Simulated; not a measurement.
Records of electronic-structure calculations.

## 1T-CoClI monolayer in a perpendicular field

The cell holds 3 atoms: 1 I, 1 Co and 1 Cl. Cell: a = 3.733 Å, b = 3.733 Å, c = 20.874 Å, α = 90.0°, β = 90.0°, γ = 120.0°. Vacuum lies along c.

| Quantity | Value |
| --- | --- |
| method | plane-wave DFT, PBE-D3(BJ), built-in PAW (and 1 further level or step) |
| program | unnamed code |
| settings of one run | cutoff 420 eV, 18×18×1 k-mesh, smearing width 0.02585 eV, collinear spin, 1 layers, stack 1T-CoClI monolayer, starting moments 0.15 2.33 0.15 μB |
| cost | 4 runs, 9.2 min in all on 2 threads of Intel Xeon at 2.70GHz, shared host (the runs of this entry) |
| notes | The run is spin-polarised, with a total moment of 2.85 μB a cell (absolute 2.89). The program’s warnings: dispersion switch in reach and xc potential rough in thin density. There is no gap over 0.03 eV, with or without the field. For an open d or f shell that can be the fault of a semilocal functional without a Hubbard term. Spin-orbit coupling is left out, which matters for the bands of elements this heavy. |
| gap without field | none |
| work function, upper face | 5.74 eV |
| step between the vacuum levels | 0.651 eV |
| equivalent conductor thickness, atoms held | 4.75 Å |

The induced dipole equals that of a perfect conductor 4.75 Å thick, while the outer atoms lie 2.87 Å apart. The two faces differ: the vacuum level above lies 0.65 eV higher than the one below.

[Hosts, paths, dates, database ids (printed as entryN), source tags and the programs' standing remarks are cut or masked in the printed files.]

[Maps of the electrostatic potential energy from the program leave out the sawtooth potential of an applied field or a dipole correction, so their vacuum need not be flat; planar profiles and work functions include it.]
